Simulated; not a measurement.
# Thickness series of a Mo/GaN/ZrN junction, part 3 of 6

Wanted: T(E), the conductance and its decay constant for Mo/GaN/ZrN. The lower electrode is Mo bcc(001), the upper one ZrN rock salt(001); the barrier is GaN zinc blende(001) (Ga and N faces). In the first transport cell, after relaxation, the nearest pair of electrode and barrier is Mo–Ga at 2.81 Å, at a slant, at the lower face and Zr–N at 2.22 Å, at a slant, at the upper one. All share a net of side 3.184 Å, which strains the lower electrode by +1.1 %, the upper one by -2.1 % and the barrier by -1.0 %, against typed lattice constants near PBE's. The first steps treat the bulk electrodes alone.

PBE DFT, plane waves, PAW files (the session's first sound run).

So far. Step 4 (Relaxing the interfaces): The largest force component on a free atom ends at 0.034 eV/Å. At one or more of this run's solves the program warned of density in the dipole ramp over its bound, where dipole, forces and levels can be off.

**5. Transmission over a wide range of energy**

This step: PBE DFT, plane waves, PAW files; ballistic transmission by layer matching between semi-infinite leads.

System of this step: Mo/GaN/ZrN. The cell holds 43 atoms: 11 Mo, 4 Ga, 16 N and 12 Zr. Its edges and angles: a = 3.184 Å, b = 3.184 Å, c = 66.836 Å, α = 90.0°, β = 90.0°, γ = 90.0°. Regions: left electrode, 11 atoms (11 Mo); barrier, 8 atoms (4 Ga and 4 N); right electrode, 24 atoms (12 N and 12 Zr). Vacuum lies along c.

The relaxed core is set between ideal electrode layers (this cell holds 8 atomic planes between the electrodes; where that differs from the relaxed slab, whole periods were copied in or cut out without a new relaxation), which the solver continues as semi-infinite leads. A wide energy window on a coarse mesh (10×10) shows where the Fermi level lies against the barrier's bands; the projected density of states shows how far the metals' states reach in.

input.yaml

```yaml
crystal:
  lattice:
    - [3.184, 0.0, 0.0]
    - [0.0, 3.184, 0.0]
    - [0.0, 0.0, 66.8355975348]
  atoms:
    - { symbol: Mo, position: [0.0, 0.0, 0.1047346064] }
    - { symbol: Mo, position: [0.5, 0.5, 0.1282570745] }
    - { symbol: Mo, position: [0.0, 0.0, 0.1517795426] }
    - { symbol: Mo, position: [0.5, 0.5, 0.1753020108] }
    - { symbol: Mo, position: [0.0, 0.0, 0.1988244789] }
    - { symbol: Mo, position: [0.5, 0.5, 0.222346947] }
    - { symbol: Mo, position: [0.0, 0.0, 0.2458694152] }
    - { symbol: Mo, position: [0.5, 0.5, 0.2693918833] }
    - { symbol: Mo, position: [0.0, 0.0, 0.2929143514] }
    - { symbol: Mo, position: [0.5, 0.5, 0.3164368196] }
    - { symbol: Mo, position: [0.0, 0.0, 0.3373393636] }
    - { symbol: Ga, position: [0.5, 0.5, 0.3625583203] }
    - { symbol: "N", position: [0.0, 0.5, 0.3807938911] }
    - { symbol: Ga, position: [0.0, 0.0, 0.3980674823] }
    - { symbol: "N", position: [0.5, 0.0, 0.4151873684] }
    - { symbol: Ga, position: [0.5, 0.5, 0.4325031511] }
    - { symbol: "N", position: [0.0, 0.5, 0.4495398199] }
    - { symbol: Ga, position: [0.0, 0.0, 0.4669348614] }
    - { symbol: "N", position: [0.5, 0.0, 0.4839659803] }
    - { symbol: "N", position: [0.0, 0.0, 0.5165667811] }
    - { symbol: Zr, position: [0.5, 0.5, 0.50720739] }
    - { symbol: "N", position: [0.5, 0.5, 0.5485958343] }
    - { symbol: Zr, position: [0.0, 0.0, 0.5485958343] }
    - { symbol: "N", position: [0.0, 0.0, 0.5832627902] }
    - { symbol: Zr, position: [0.5, 0.5, 0.5832627902] }
    - { symbol: "N", position: [0.5, 0.5, 0.6179297462] }
    - { symbol: Zr, position: [0.0, 0.0, 0.6179297462] }
    - { symbol: "N", position: [0.0, 0.0, 0.6525967021] }
    - { symbol: Zr, position: [0.5, 0.5, 0.6525967021] }
    - { symbol: "N", position: [0.5, 0.5, 0.687263658] }
    - { symbol: Zr, position: [0.0, 0.0, 0.687263658] }
    - { symbol: "N", position: [0.0, 0.0, 0.721930614] }
    - { symbol: Zr, position: [0.5, 0.5, 0.721930614] }
    - { symbol: "N", position: [0.5, 0.5, 0.7565975699] }
    - { symbol: Zr, position: [0.0, 0.0, 0.7565975699] }
    - { symbol: "N", position: [0.0, 0.0, 0.7912645258] }
    - { symbol: Zr, position: [0.5, 0.5, 0.7912645258] }
    - { symbol: "N", position: [0.5, 0.5, 0.8259314818] }
    - { symbol: Zr, position: [0.0, 0.0, 0.8259314818] }
    - { symbol: "N", position: [0.0, 0.0, 0.8605984377] }
    - { symbol: Zr, position: [0.5, 0.5, 0.8605984377] }
    - { symbol: "N", position: [0.5, 0.5, 0.8952653936] }
    - { symbol: Zr, position: [0.0, 0.0, 0.8952653936] }
kpoints:
  mp_grid: { grid: [8, 8, 1] }
scf:
  occupations: { method: fermi_dirac, width: 0.1 }
  max_iter: 150
hamiltonian:
  xc: pbe
output:
  transmission:
    kmesh: [10, 10]
    e_range: [-2.5, 2.5]
    de: 0.1
    leads: [[4, 5], [31, 33]]
  dos: { projected: true, e_range: [-6, 5], de: 0.05 }
  write_potential: true
  write_density: true
  volumetric_format: npy
  elf: true
```

Started as:

```console
> dft run input.yaml --threads 4 --pin off --max-ram 10240MiB --backend cpu --events-out ev --progress --plain --runs-dir out
```

Numbers of over 12 decimals in the logs are rounded to 6 here.

The program printed:

```text
[...]
Crystal: 43 atoms, lattice volume = 677.570 Å³
Basis set: ecut = 420 eV, 13311 PW (Γ)
Bands: 258, of which v1, the nominal top of the filled ones, is band 215 counted from 1 (214 counted from 0)
Symmetry: 4 space group operations
[...]
k-points: 25 of 64
[...]
SCF iter   1: F=—  HF=-126039.095856 eV  |F-HF|=—  |Δ(HF+E_count)|=         —  Δρ=1.29e-2  dr2=2.09e2  ethr=1.77e-3  ⟨swp⟩=8.5  Hψ=29059  notcnv=0  defer=16
[...]
SCF iter  12: F=-126038.443629 eV  HF=-126038.443629 eV  |F-HF|=1.06e-8  |Δ(HF+E_count)|=   7.35e-9  Δρ=7.59e-7  dr2=1.45e-8  ethr=2.33e-11  ⟨swp⟩=9.8  Hψ=18025  notcnv=0
SCF 1 converged in 12 iterations: F = -126038.443629 eV  dr2 = 1.45e-8
[...]
transmission: 238 of 2376 steps passed
transmission: 476 of 2376 steps passed
[...]
transmission: 2376 of 2376 steps passed
WARN: The output density's exchange-correlation potential varies sharply where the density is thin. Do not read a vacuum level from v_tot or v_xc, or from such a field of the output density. On a cell that repeats whose density bears no net charge and no dipole along the vacuum's axis use v_es (v_loc + v_h of the components); under efield.dipole_correction with no amplitude use v_es + v_field, which holds any externa [...]
SCF converged after 12 iterations
Free energy (F): -126038.443629 eV
[...]
Internal energy: -126037.846334 eV  (E = F + TS)
E sigma→0 (E₀):  -126038.144981 eV
Entropy (-TS):   -0.597295 eV (-13.891 meV/atom)
Fermi energy:    13.719947 eV
[...]
--- Band table (eV; the first three rows and the last of 25) ---
  k-point 0: bands = [... 211 lower, 12.6768, 12.6794, 12.8297, 12.8852, 12.9598, 12.9603, 12.9848, 13.0495, ... 39 higher]
  k-point 1: bands = [... 211 lower, 12.9245, 12.9933, 13.0951, 13.1299, 13.2548, 13.2827, 13.3827, 13.4630, ... 39 higher]
  k-point 2: bands = [... 211 lower, 13.3849, 13.4382, 13.6151, 13.6428, 13.8564, 13.8854, 14.0075, 14.0790, ... 39 higher]
  k-point 24: bands = [... 211 lower, 13.0399, 13.4461, 13.6168, 13.6222, 13.8510, 14.3308, 14.3993, 14.4634, ... 39 higher]
--- Transmission ---
  basis      : 89 plane waves across, 66 finite elements along
  points     : 36, standing for a mesh of 10 x 10
  energies   : 51 from -2.500000 to 2.500000 eV about the Fermi level, 0.100000 eV apart; the leads are filled to 0.000000 eV, and channels, transmission and decay are at 0.000000 eV
  crystal 0  : Mo1, at the sites [4, 5], period 1.5721 Å, over 15.72 Å; its Hamiltonian steps by up to 56.6 meV: too much for a lead, lay more layers or, if its atoms are ordered, name the step of that order
    offset         : up to 0.0000 Å between an atom of the period and one for which it stands
    channels       : 1.700000e0 a spin
    conductance    : none, the energies end too early or step too widely for 300 K: set another output.transmission.e_range or a lower de, or, where they end at an eighth of basis.ecutwfc, a higher one
    slowest decay  : 0.0563 /Å at (0.2000, 0.5000)
  crystal 1  : N1Zr1, at the sites [31, 33], period 2.3170 Å, over 25.49 Å; its Hamiltonian steps by up to 9.5 meV
[...]
channels       : 1.280000e0 a spin
[...]
slowest decay  : 0.2062 /Å at (0.0000, 0.3000)
  junction   : crystal 0 to crystal 1, 14.77 to 46.39 Å
    transmission   : 5.608004e-3 a spin
[...]
```

It took 11 min on 4 threads of Arm Neoverse V1, shared host; peak memory 6.5 GiB; 42 min of CPU time.

This step gave:

```yaml
free_energy: -126038.4436 eV
fermi_energy: 13.72 eV
level_to_which_the_leads_are_filled: 0 eV from the Fermi level
transmission_at_the_fermi_level_a_spin_zone_mean: 0.005608
channels_of_the_lower_lead: 1.7
channels_of_the_upper_lead: 1.28
potential_step_in_the_lower_lead: 56.6 meV
potential_step_in_the_upper_lead: 9.5 meV
```

One spin. The transmission, zone mean by energy, zero at the Fermi level:

energy (eV), transmission, zone mean and a bar:
```
    -2.50     0.0010 #
    -2.30     0.0020 ##
    -2.20     0.0002 
    -2.00     0.0159 #################
    -1.80     0.0081 ########
    -1.70     0.0166 #################
    -1.60     0.0027 ###
    -1.50     0.0003 
    -1.30     0.0002 
    -1.10     0.0002 
    -0.90     0.0005 
    -0.80     0.0015 #
    -0.70     0.0085 #########
    -0.60     0.0001 
    -0.40     0.0018 ##
    -0.30     0.0029 ###
    -0.10     0.0014 #
     0.00     0.0056 ######
     0.10     0.0108 ###########
     0.30     0.0023 ##
     0.40     0.0014 #
     0.60     0.0012 #
     0.80     0.0024 ##
     0.90     0.0021 ##
     1.10     0.0013 #
     1.30     0.0012 #
     1.50     0.0023 ##
     1.60     0.0201 #####################
     1.80     0.0065 #######
     2.00     0.0109 ###########
     2.20     0.0202 #####################
     2.30     0.0201 #####################
     2.50     0.0284 ##############################
```

One spin. Open channels, zone mean against energy, zero at the Fermi level:

```tsv
energy (eV)	lower lead	upper lead
-2.50	1.91	0.27
-2.30	1.95	0.31
-2.00	2.07	0.31
-1.80	3.19	0.59
-1.50	2.87	0.59
-1.30	2.2	0.71
-1.10	1.98	0.71
-0.80	1.74	0.95
-0.60	1.46	1.14
-0.40	1.54	1.14
-0.10	1.7	1.28
0.00	1.7	1.28
0.10	1.74	1.36
0.40	1.98	1.44
0.60	2.34	1.8
0.80	2.82	1.76
1.10	2.74	1.76
1.30	2.94	1.52
1.50	2.6	1.73
1.80	2.26	1.89
2.00	2.42	2.14
2.30	2.56	2.42
2.50	2.28	2.46
```

Transmission over k1 and k2. At 0.0000 eV from the Fermi level; zeros and values more than six decades under the largest are shown at that floor.

log10 of the mean of each cell; the least values stand at a floor. Values, 10 rows by 10 columns:
```
-3.9 -3.9 -6.7 -6.7 -4.3 -6.7 -4.3 -6.7 -6.7 -3.9
-6.7 -6.7 -6.7 -6.7 -3.2 -6.7 -3.2 -6.7 -6.7 -6.7
-6.7 -6.7 -6.7 -3.1 -2.9 -6.7 -2.9 -3.1 -6.7 -6.7
-6.7 -4.3 -4.2 -3.1 -1.9 -1.6 -1.9 -3.1 -4.2 -4.3
-6.7 -6.7 -6.7 -6.7 -0.7 -5.4 -0.7 -6.7 -6.7 -6.7
-6.7 -4.3 -4.2 -3.1 -1.9 -1.6 -1.9 -3.1 -4.2 -4.3
-6.7 -6.7 -6.7 -3.1 -2.9 -6.7 -2.9 -3.1 -6.7 -6.7
-6.7 -6.7 -6.7 -6.7 -3.2 -6.7 -3.2 -6.7 -6.7 -6.7
-3.9 -3.9 -6.7 -6.7 -4.3 -6.7 -4.3 -6.7 -6.7 -3.9
-4.5 -3.9 -6.7 -6.7 -6.7 -6.7 -6.7 -6.7 -6.7 -3.9
```
Columns: k1 (b1) from -0.5 to 0.4; rows upwards: k2 (b2) from -0.5 to 0.4.

Open channels of the lower lead over k1 and k2. At 0.0000 eV from the Fermi level.

Values, 10 rows by 10 columns:
```
2.00 1.00 0.00 0.00 3.00 4.00 3.00 0.00 0.00 1.00
0.00 0.00 0.00 0.00 2.00 3.00 2.00 0.00 0.00 0.00
0.00 0.00 0.00 1.00 2.00 2.00 2.00 1.00 0.00 0.00
4.00 3.00 2.00 2.00 4.00 4.00 4.00 2.00 2.00 3.00
4.00 4.00 3.00 2.00 4.00 4.00 4.00 2.00 3.00 4.00
4.00 3.00 2.00 2.00 4.00 4.00 4.00 2.00 2.00 3.00
0.00 0.00 0.00 1.00 2.00 2.00 2.00 1.00 0.00 0.00
0.00 0.00 0.00 0.00 2.00 3.00 2.00 0.00 0.00 0.00
2.00 1.00 0.00 0.00 3.00 4.00 3.00 0.00 0.00 1.00
2.00 2.00 0.00 0.00 4.00 4.00 4.00 0.00 0.00 2.00
```
Columns: k1 (b1) from -0.5 to 0.4; rows upwards: k2 (b2) from -0.5 to 0.4.

Open channels of the upper lead over k1 and k2. At 0.0000 eV from the Fermi level.

Ten even steps from '_' (0.00) to '@' (2.00):
```
@@@@@@++++__++++@@@@
@@@@++++++__++++++@@
@@++++++@@++@@++++++
__++++@@@@@@@@@@++++
______++@@@@@@++____
__++++@@@@@@@@@@++++
@@++++++@@++@@++++++
@@@@++++++__++++++@@
@@@@@@++++__++++@@@@
@@@@@@@@______@@@@@@
```
Columns: k1 (b1) from -0.5 to 0.4; rows upwards: k2 (b2) from -0.5 to 0.4.

Projected DOS an atom over height of the atomic layer and energy from the Fermi level. Layers: Mo Mo Mo Mo Mo Mo Mo Mo Mo Mo Mo Ga N Ga N Ga N Ga N Zr N ZrN ZrN ZrN ZrN ZrN ZrN ZrN ZrN ZrN ZrN ZrN; projections on atoms miss part of the total, and the computed bands can run out at the top of the range; a column is the mean of 2 neighbouring layers, the last of those left over.

Ten even steps from '0' (0.01 states/eV) to '9' (2.26 states/eV), each cell a mean:
```
6899920001111113
5766620000122222
8766620002122222
6655520002111112
5343320002011112
4233320000011112
6222220000011111
6222230000010001
4222240000000000
4443320000000000
6777531123100000
6456531234300000
6544532333200000
6777732223200000
7666733323300000
3433422222311111
3677622222411223
3555522112433324
1444511112466666
0122211111466665
0000000001255553
0000000011222222
```
Columns: height of the atomic layer (Å) from 7.79 to 58.7 (not evenly spaced); rows upwards: energy from the Fermi level (eV) from -6 to 2.35.

Valence density in the ca plane at fractional y = 0.000, with atoms of Mo and Ga and N and Zr within 0.2 Å of it. It is the smooth field of the valence electrons, not physical close to the nuclei.

Ten steps, logarithmic in the rise over the least value, from '0' (0 e/Å³) to '9' (35 e/Å³), each cell a mean:
```
24665311125664211246652000001378511000000148
12443111113443111134431000000123222100000013
11111111111111111111110000000001234310000001
11111100011111001111000000000001345421000000
11111110111111111111100000000001244421000000
11222111112221111122221000000011223210000011
13554211124554211245542000000245311000000135
25665311135665211256652000001489620000000159
```
Columns run along c (16.0 Å, from fractional 0.23 to 0.47 of the cell), rows up along a (3.2 Å). Atoms in or near the plane, at fractional coordinates: Mo at (0.25, 0.00), Mo at (0.29, 0.00), Mo at (0.34, 0.00), Ga at (0.40, 0.00), N at (0.42, 0.50), Ga at (0.47, 0.00).

Electrostatic potential energy in the ca plane at fractional y = 0.000, with atoms of Mo and Ga and N and Zr within 0.2 Å of it. With pseudopotentials it is smooth inside the atoms' cores, unlike the true potential.

Values in eV, 5 rows by 16 columns, each cell a mean:
```
 12  -7   1  16  16   3  -7  11  15 -19   3 -41 -12  -7  -7 -12
 15   8  -6   5  16  12   6 -10  14  14  13   2   8  13  13   8
 15  14 -25 -10  15  15   7 -39  11  14  15  11  12  13  13  13
 14   2   1  11  16   9   1   3  15  10  11 -10   3  10  10   4
 11  -8   0  16  16   1  -8  10  14 -34  -2 -48 -18 -16 -16 -18
```
Columns run along c (16.0 Å, from fractional 0.38 to 0.62 of the cell; values clipped at the 3rd and 97th percentile), rows up along a (3.2 Å). Atoms in or near the plane, at fractional coordinates: Ga at (0.40, 0.00), N at (0.42, 0.50), Ga at (0.47, 0.00), N at (0.48, 0.50), N at (0.52, 0.00), Zr at (0.55, 0.00), N at (0.58, 0.00).

ELF in the ca plane at fractional y = 0.000, with atoms of Mo and Ga and N and Zr within 0.2 Å of it. It is the smooth field of the valence electrons, not physical close to the nuclei.

Values, 5 rows by 16 columns, each cell a mean:
```
0.46 0.60 0.30 0.40 0.64 0.32 0.42 0.64 0.21 0.07 0.16 0.11 0.34 0.10 0.08 0.15
0.30 0.26 0.42 0.33 0.26 0.38 0.34 0.25 0.38 0.17 0.11 0.41 0.72 0.42 0.06 0.18
0.40 0.34 0.41 0.41 0.32 0.40 0.43 0.29 0.53 0.22 0.07 0.54 0.47 0.55 0.06 0.16
0.32 0.35 0.39 0.32 0.37 0.36 0.33 0.37 0.30 0.13 0.14 0.31 0.70 0.32 0.06 0.19
0.48 0.58 0.27 0.42 0.60 0.31 0.45 0.60 0.21 0.06 0.15 0.09 0.22 0.05 0.09 0.14
```
Columns run along c (16.0 Å, from fractional 0.23 to 0.47 of the cell), rows up along a (3.2 Å). Atoms in or near the plane, at fractional coordinates: Mo at (0.25, 0.00), Mo at (0.29, 0.00), Mo at (0.34, 0.00), Ga at (0.40, 0.00), N at (0.42, 0.50), Ga at (0.47, 0.00).

At the Fermi level the transmission is 0.0056, as a zone mean for one spin on this coarse mesh. At the Fermi level the layers of this cell's barrier hold from 0.0091 to 0.23 states an eV and atom. In the worse lead the potential repeats within 57 meV, which the program flags as too much for a lead, so G carries that doubt.

(Part 3 of 6 ends here.)

[Logs are printed without paths, hosts, clocks, repeated set-up lines and the standing remarks that a program may print on its own settings, such as how far it seeks lower states.]

[Hosts, paths, dates, database ids (printed as entryN), source tags and the programs' standing remarks are cut or masked in the printed files.]
